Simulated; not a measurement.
# Simulated STM of 2H-VSSe, 2 layers, AA, part 5 of 5

What would an STM show on 2H-VSSe, 2 layers, AA at several biases?

Plane-wave DFT, LDA, built-in PAW (the session's first sound run).

So far, work function, upper face (eV): step 3 (band densities for the images, LDA) 5.96; step 5 (another functional: hamiltonian.xc = "pbe") 5.71.

## (7) A changed input

Level of this step: plane-wave DFT, LDA, built-in PAW; Tersoff-Hamann images.

Another changed input: it repeats the earlier run that gave the images with basis.xc_grid to 1 and kpoints.mp_grid.shift to [0.5, 0.5, 0.0]; its output block differs too.

input.yaml reads:

```yaml
crystal:
  lattice:
    - [3.1679913009, 0.0, 0.0]
    - [-1.5839956504, 2.7435609455, 0.0]
    - [0.0, 0.0, 26.4522789158]
  atoms:
    - { symbol: Se, position: [0.3333333333, 0.6666666667, 0.3213333727] }
    - { symbol: V, position: [0.0, 0.0, 0.3834903476], spin: 0.24 }
    - { symbol: S, position: [0.3333333333, 0.6666666667, 0.4357634579], spin: 0.01 }
    - { symbol: Se, position: [0.3333333333, 0.6666666667, 0.564225442] }
    - { symbol: V, position: [0.0, 0.0, 0.6259706149], spin: -0.27 }
    - { symbol: S, position: [0.3333333333, 0.6666666667, 0.6786666273], spin: -0.01 }
magnetization:
  spin_polarized: true
kpoints:
  mp_grid: { grid: [24, 24, 1], shift: [0.5, 0.5, 0.0] }
hamiltonian:
  xc: lda
scf:
  occupations: { method: fermi_dirac, width: 0.05 }
  convergence: { dr2_threshold: 1.0e-09 }
  n_extra_bands: 13
efield:
  axis: 3
  dipole_correction: true
  ramp_position: 0.97
  ramp_width: 0.06
output:
  band_densities: [{ e_range: [-2.0, 0] }, { e_range: [0, 2.0] }]
  write_potential: true
  write_density: true
  volumetric_format: npy
basis:
  xc_grid: 1
```

Started as:

```sh
> dft run input.yaml --threads 4 --pin off --max-ram 6144MiB --backend cpu --events-out ev --progress --plain --runs-dir out
```

Numbers of over 12 decimals in the logs are rounded to 6 here.

Log:

```text
Warning: crystal.symmetry: narrowed to the stabiliser of the k-point mesh — unitary ops 6 → 2; excluded 4 operations that carry a point of the 24×24×1 mesh (shift [0.5, 0.5, 0]) off the mesh (the run samples exactly the mesh kpoints.mp_grid names, as under crystal.symmetry.detect: false, and its converged state has the mesh's symmetry, not the crystal's; ε∞, the Born charges and the force constants of a linear response (`dielectric:` by the response, `phonons.method: dfpt`) are averaged over those of the crystal's operations that the state keeps within a tolerance, where `mesh_tensors`, `unaveraged_element` or `gamma_mean_max_change_ev_ang2` stands beside them; [rest of the remark cut]
[...]
Crystal: 6 atoms, lattice volume = 229.912 Å³
Basis set: ecut = 420 eV, 4469 PW (Γ)
Bands: 48, of which v1, the nominal top of the filled ones, is band 35 counted from 1 (34 counted from 0)
Symmetry: 2 space group operations
k-points: 156 of 576 (time reversal used)
[...]
Starting moments: Σ|m| = 0.53 μB on 4 of 6 sites
[...]
SCF iter   1: F=—  HF=-18231.693041 eV  |F-HF|=—  |Δ(HF+E_count)|=         —  Δρ=2.05e-2 (↑2.01e-2 ↓2.05e-2)  dr2=4.72e0  dr2_m=6.05e-2  M=-0.006 μB ∫|m|=0.108 μB  β_m=0.33  ethr=3.10e-3  p=0.000 e·Å  D=6.79e-9 V/Å  ΔV_dip=-0.00 eV  dr2_dipole=1.33e-1  V_vac-E_F(+/−)=6.91/6.91 eV  ⟨swp⟩=11.1  Hψ=77780  notcnv=0  defer=111
[...]
SCF iter  32: F=-18231.396345 eV  HF=-18231.396345 eV  |F-HF|=5.46e-11  |Δ(HF+E_count)|=  7.28e-12  Δρ=1.51e-8 (↑1.51e-8 ↓1.06e-8)  dr2=1.13e-12  dr2_m=1.92e-13  M=-0.131 μB ∫|m|=0.495 μB  ethr=1.00e-12  p=-0.010 e·Å  D=-8.22e-3 V/Å  ΔV_dip=0.22 eV  dr2_dipole=2.39e-14  V_vac-E_F(+/−)=5.96/5.74 eV  ⟨swp⟩=1.0  Hψ=31390  notcnv=0
SCF 1 converged in 32 iterations: F = -18231.396345 eV  dr2 = 1.13e-12
[...]
SCF converged after 32 iterations
[...]
Magnetization: -0.1308 μB (34.9346 up, 35.0654 down)
Absolute magnetization: 0.4949 μB (∫|ρ↑−ρ↓|, with the PAW one-centre terms)
[...]
Per-site moments (μB) at R_I (Å): [(-0.00186934, 1.014512), (0.122621, 0.945819), (0.00464027, 0.945819), (0.0038105, 1.011514), (-0.220253, 0.948609), (-0.00801123, 0.948609)]
Free energy (F): -18231.396345 eV
[...]
Internal energy: -18231.343958 eV  (E = F + TS)
E sigma→0 (E₀):  -18231.370151 eV
Entropy (-TS):   -0.052387 eV (-8.731 meV/atom)
Fermi energy:    1.538587 eV
Dipole field:    D = -0.008218 V/Å  (p = -0.010442 e·Å, saw-weighted, corrected)
Work function:   Φ+ = 5.9568 eV   Φ− = 5.7394 eV
[...]
--- Band table (eV; the first three rows and the last of 312) ---
  k-point 0 ↑: bands = [... 31 lower, 0.9182, 0.9736, 0.9834, 1.9927, 2.3432, 4.4040, 4.4731, 4.5047, ... 9 higher]
  k-point 1 ↑: bands = [... 31 lower, 0.8604, 0.8957, 0.9500, 1.9860, 2.2971, 4.2333, 4.3364, 4.4446, ... 9 higher]
  k-point 2 ↑: bands = [... 31 lower, 0.7515, 0.7913, 0.9073, 1.9514, 2.2017, 3.9712, 3.9969, 4.2614, ... 9 higher]
  k-point 155 ↓: bands = [... 31 lower, 0.4214, 0.8382, 0.9167, 1.0893, 1.3012, 3.1174, 3.2877, 3.4026, ... 9 higher]
--- Band densities, each state counted as filled ---
  window                                       electrons  max residual (eV)  cut levels
  e_range: [-2, 0]                   4.812500 + 4.996528             1.7e-6           0
  e_range: [0, 2]                    3.309028 + 3.336806             4.8e-4           0
```

Run time: 4.7 min. Hardware: 4 threads of Intel Xeon Platinum 8259CL at 2.50GHz (Skylake/Cascade Lake), shared host; peak memory 3.3 GiB; 18 min of CPU time.

Numbers from this step:

| Quantity | Value |
| --- | --- |
| energy at zero smearing | -18231.3702 eV |
| total moment | -0.1308 μB |
| site moments | -0.001869, 0.1226, 0.004640, 0.003810, -0.2203, -0.008011 μB |
| work function, upper face | 5.957 eV |
| work function, lower face | 5.739 eV |
| dipole along the normal | -0.01044 e·Å |
| decay constant at -2 V | 1.489 Å⁻¹ |
| decay constant at +2 V | 1.222 Å⁻¹ |
| step between the vacuum levels | 0.2174 eV |

Tip height over the top atom over a1 and a2. Constant current at the density 1.097e-04 e/Å^3, sample bias -2 V.

Values in Å, 12 rows by 16 columns, each cell a mean:
```
2.73 2.79 2.87 2.94 3.01 3.05 3.08 3.09 3.09 3.07 3.03 2.99 2.92 2.85 2.76 2.72
2.83 2.89 2.98 3.03 3.09 3.12 3.14 3.14 3.13 3.10 3.05 3.00 2.92 2.85 2.79 2.78
2.92 2.98 3.06 3.10 3.14 3.17 3.17 3.17 3.14 3.11 3.05 2.99 2.91 2.86 2.83 2.85
2.99 3.05 3.11 3.15 3.18 3.19 3.18 3.17 3.13 3.09 3.03 2.97 2.91 2.87 2.88 2.92
3.04 3.09 3.14 3.16 3.18 3.18 3.17 3.15 3.10 3.06 3.00 2.94 2.90 2.89 2.93 2.98
3.06 3.10 3.13 3.15 3.16 3.15 3.13 3.10 3.05 3.01 2.95 2.91 2.89 2.91 2.96 3.00
3.05 3.08 3.10 3.11 3.11 3.10 3.07 3.04 2.99 2.95 2.91 2.89 2.89 2.92 2.96 3.00
3.01 3.03 3.04 3.05 3.04 3.02 2.99 2.96 2.93 2.90 2.88 2.88 2.89 2.91 2.95 2.98
2.95 2.96 2.96 2.96 2.95 2.94 2.92 2.91 2.89 2.88 2.88 2.88 2.89 2.90 2.92 2.93
2.86 2.86 2.86 2.86 2.87 2.88 2.89 2.90 2.91 2.91 2.91 2.91 2.90 2.88 2.87 2.86
2.76 2.76 2.78 2.81 2.85 2.89 2.93 2.95 2.97 2.97 2.96 2.94 2.90 2.87 2.82 2.79
2.70 2.72 2.79 2.85 2.92 2.96 3.01 3.03 3.03 3.03 3.00 2.97 2.91 2.85 2.78 2.73
```
Columns: a1 from 0 to 0.958; rows upwards: a2 from 0 to 0.958.

Tip height over the top atom over a1 and a2. Constant current at the density 1.080e-04 e/Å^3, sample bias -2 V, tip polarisation 0.4 along the up spin.

Ten even steps from '0' (2.70 Å) to '9' (3.19 Å):
```
001234566777777665432100
012345677888887765432100
123456778888887765432111
234567888999888765432212
345678899999988765432222
456788999999988765433233
567789999999987765433334
667889999999887665433345
678899999999887654433445
678899999998876654434456
778899999988776544444456
778889998887765544344556
778888888877655443344556
677788877766554433344556
667777776665544333344556
666666666554443333344455
555555555444433333344445
444444444444333333344444
333333333334444444433333
222222333344444444433332
111122233444555544433222
000112334455555554433211
000122345566666655432210
000123456667776665432100
```
Columns: a1 from 0 to 0.958; rows upwards: a2 from 0 to 0.958.

Tip height over the top atom over a1 and a2. Constant current at the density 1.318e-04 e/Å^3, sample bias +2 V.

Ten even steps from '_' (2.91 Å) to '@' (3.09 Å):
```
______..::--==++++************++++==--::..______
____..::--==++****##########****++==--::..______
....::--==++**####%%%%%%%%####**++==--::....____
..::--==++**##%%%%%%%%%%%%####**++==--::........
::--==++**##%%%%@@@@@@@@%%%%##**++==--::........
--==++**##%%%%@@@@@@@@@@%%%%##**++==--::::::::::
==++**##%%%%@@@@@@@@@@@@%%####**++==--::::::::--
==++**##%%@@@@@@@@@@@@@@%%##**++====--::::::--==
++**##%%%%@@@@@@@@@@@@%%%%##**++==----::::----==
++**##%%%%@@@@@@@@@@%%%%##**++++==----------==++
****##%%%%@@@@@@@@%%%%##****++==------------==++
****##%%%%%%%%%%%%%%##****++====----------====++
****######%%%%######****++====------------====++
++****##########****++++====------::------====++
++++************++++++====------::::------====++
==++++++++++++++======--------::::::--------====
==================----------::::::::----------==
------------------------------------------------
::::::::::::::::::::--------------------::::::::
............::::::::------------------::::::::..
..____......::::::------========------::::::....
________....::::----==============----::::....__
________....::--====++++++++++++====--::....____
______....::--====++++******++++====--::....____
```
Columns: a1 from 0 to 0.958; rows upwards: a2 from 0 to 0.958.

Tip height over the top atom over a1 and a2. Constant current at the density 1.320e-04 e/Å^3, sample bias +2 V, tip polarisation 0.4 along the up spin.

Ten even steps from '0' (2.90 Å) to '9' (3.10 Å):
```
000123455666666554321000
001234566777776654321000
112345677888877654321100
123456778888877654321111
234567889999887654322112
345678899999887654322222
456778999999887654322223
456789999999876544322234
567889999998876543322334
567889999988765543333345
667889999887665433333345
667888888876654433333445
667778887766544333333445
566777776655443332333445
556666665554433322333445
455555554443333222333344
444444444333332222333334
333333333333333333333333
222222222233333333332222
111112222233333333322222
100111222333444433322211
000011223344444443322110
000012234455555544322100
000112344556665544321100
```
Columns: a1 from 0 to 0.958; rows upwards: a2 from 0 to 0.958.

```tsv
quantity	this run	earlier run	difference
work function, upper face (eV)	5.957	5.957	4.7e-5
work function, lower face (eV)	5.739	5.739	-4.7e-5
dipole along the normal (e·Å)	-0.01044	-0.01044	-4.5e-6
total moment (μB)	-0.1308	-0.1322	0.0014
decay constant at -2 V (Å⁻¹)	1.489	1.492	-0.0027
corrugation at -2 V, setpoint from 3 Å (Å)	0.4953	0.4973	-0.0020
corrugation at -2 V, setpoint from 3 Å, polarised tip (Å)	0.4933	0.4939	-6.4e-4
decay constant at +2 V (Å⁻¹)	1.222	1.224	-0.0024
corrugation at +2 V, setpoint from 3 Å (Å)	0.1869	0.1909	-0.0040
```

Nothing in the table moves by 0.01 in its unit (for the dipole 0.5 % and 5e-5 e·Å).

## (8) What came out

- work function: 5.96 eV
- filled states, sample bias -0.8 V, setpoint the mean density at 3 Å: corrugation 0.48 Å, highest over S
- filled states, sample bias -0.8 V, setpoint the mean density at 4.5 Å: corrugation 0.15 Å, highest over S
- filled states, sample bias -2 V, setpoint the mean density at 3 Å: corrugation 0.50 Å, highest over S
- filled states, sample bias -2 V, setpoint the mean density at 4.5 Å: corrugation 0.17 Å, highest over S
- filled states, sample bias -3 V, setpoint the mean density at 3 Å: corrugation 0.37 Å, highest over S
- filled states, sample bias -3 V, setpoint the mean density at 4.5 Å: corrugation 0.14 Å, highest over S
- empty states, sample bias +0.8 V, setpoint the mean density at 3 Å: corrugation 0.21 Å, highest over S
- empty states, sample bias +0.8 V, setpoint the mean density at 4.5 Å: corrugation 0.039 Å, highest over S
- empty states, sample bias +2 V, setpoint the mean density at 3 Å: corrugation 0.19 Å, highest over S
- empty states, sample bias +2 V, setpoint the mean density at 4.5 Å: corrugation 0.039 Å, highest over S
- empty states, sample bias +3 V, setpoint the mean density at 3 Å: corrugation 0.084 Å, highest over S
- empty states, sample bias +3 V, setpoint the mean density at 4.5 Å: corrugation 0.019 Å, highest 1.8 Å off the nearest upper atom (S)

**Reading.** The bright spots lie over S in the filled states and over S or, by bias and height, over a site between the upper atoms in the empty states, with corrugations from 0.019 to 0.50 Å. Between 3 and 5 Å the density falls as exp(−2κz) with κ from 1.10 to 1.50 Å⁻¹, so the current drops by a factor of 9.0 to 20 per ångström. The Tersoff-Hamann model takes an s-wave tip and leaves out forces between tip and sample. The magnetic order is the one reached from the typed start; other orders were not compared. Spin-orbit coupling is left out.

[Logs are printed without paths, hosts, clocks, repeated set-up lines and the standing remarks that a program may print on its own settings, such as how far it seeks lower states.]

[Hosts, paths, dates, database ids (printed as entryN), source tags and the programs' standing remarks are cut or masked in the printed files.]
